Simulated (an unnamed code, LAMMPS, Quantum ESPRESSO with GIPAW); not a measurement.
# What 29Si NMR sees in a model aluminosilicate glass

The model is an aluminosilicate glass of 32 atoms, Si3Al6Ca4O19, relaxed by DFT.

```
Si Al Ca O
1.0
     7.45446   -0.19509    0.21397
    -0.19509    7.85437    0.23444
     0.21397    0.23444    7.61494
Si Al Ca O
3 6 4 19
Direct
  0.39514 0.85740 0.21513
  0.75331 0.26209 0.49208
  0.14018 0.35997 0.46423
  0.44629 0.45415 0.67905
  0.29228 0.12164 0.90415
  0.49344 0.80638 0.84954
  0.88439 0.00817 0.79963
  0.19837 0.94244 0.58265
  0.74633 0.74155 0.11560
  0.53776 0.33549 0.15930
  0.06941 0.55721 0.07552
  0.02842 0.05968 0.23126
  0.80176 0.68824 0.50384
  0.20630 0.37865 0.25599
  0.25521 0.85284 0.38534
  0.70357 0.88676 0.93020
  0.98756 0.85338 0.66966
  0.55089 0.65527 0.70505
  0.76194 0.17250 0.30698
  0.75891 0.14191 0.67049
  0.23493 0.48178 0.59740
  0.57805 0.38086 0.49822
  0.75775 0.52976 0.06694
  0.40512 0.32192 0.87430
  0.05325 0.10238 0.92721
  0.35577 0.73155 0.04822
  0.94721 0.78221 0.21601
  0.92447 0.41325 0.48564
  0.58709 0.79813 0.28316
  0.35692 0.96361 0.75046
  0.37563 0.05062 0.11472
  0.14495 0.15395 0.51773
```

Atoms are numbered through the whole cell, in this order.

```
atom  surroundings          further  mean bond (Å)  bridge angle (°)
 Si1            Q4        next 4 Al          1.652               126
 Si2            Q3  next 2 Al, 1 Si          1.642               133
 Si3            Q3  next 2 Al, 1 Si          1.642               138
```

**Question.** What NMR parameters does DFT with PBE give for these sites (GIPAW shieldings, PAW field gradients)?

To turn shieldings into shifts, lines fitted to measured solids are used. 29Si: δ = (307.6 − σ) / 1.246, zero at TMS, fitted to 11 measured sites in Al2Si2O5(OH)4, Al2SiO5, BaSiO3, Li2Si2O5, LiAlSi2O6, Mg3Si4O10(OH)2, Na2Si2O5, SiO2 and SrLi2SiO4 and others, with a scatter of 1.4 ppm (standard error over the points kept). Those crystals were relaxed in atoms and cell by the unnamed code on the PAW set used for this model (soft_1). The σ that goes into the line is σ_iso plus the shape term of a spherical sample, 7.5 ppm here. No line is used for 43Ca: fewer than four measured compounds were at hand. The silicon line rests on four-coordinate oxides alone.

σ_iso holds no macroscopic shape term. These nuclei have spin ½ and no quadrupolar coupling.

| atom | σ_iso (ppm) | span (ppm) | δ_iso (ppm) |
| --- | --- | --- | --- |
| Si1 | 401.0 | 54.2 | -81.0 |
| Si2 | 402.1 | 95.9 | -81.8 |
| Si3 | 404.7 | 97.5 | -83.9 |

The mean 29Si shift doesn't fall clearly at every step from Q3 to Q4 here (+1.9 ppm per bridge), as the usual order would have it; the classes hold few atoms. A cell this small, quenched at 100 K/ps, samples local units but gives no reliable shares of them. The k mesh (2×2×2, shifted) is coarse and was not converged for this cell. The reference line of 29Si has a scatter of 1.4 ppm.

Wall times in the study that this comes from, which may hold more runs than are used here (PBE, Ca4Al6Si3O19, 32 atoms, k-mesh 2×2×2), on shared hosts:

| program | run | cutoff | hardware | wall time |
| --- | --- | --- | --- | --- |
| unnamed code | SCF and fields at the nuclei | 420 eV | 8 threads of Arm Neoverse V2 | 7.2 s |

Each time is that of one step. Some steps read the files of earlier runs, which need not all be listed here.

[Logs are printed without paths, hosts, clocks, repeated set-up lines and the standing remarks that a program may print on its own settings, such as how far it seeks lower states.]

[Hosts, paths, dates, database ids (printed as entryN), source tags and the programs' standing remarks are cut or masked in the printed files.]

[Where a shifted k mesh is named, it is that of the shielding runs; field gradients and relaxations by the unnamed code can have run on the unshifted mesh.]

[This study's Quantum ESPRESSO runs used a patched development version (8.0dev).]
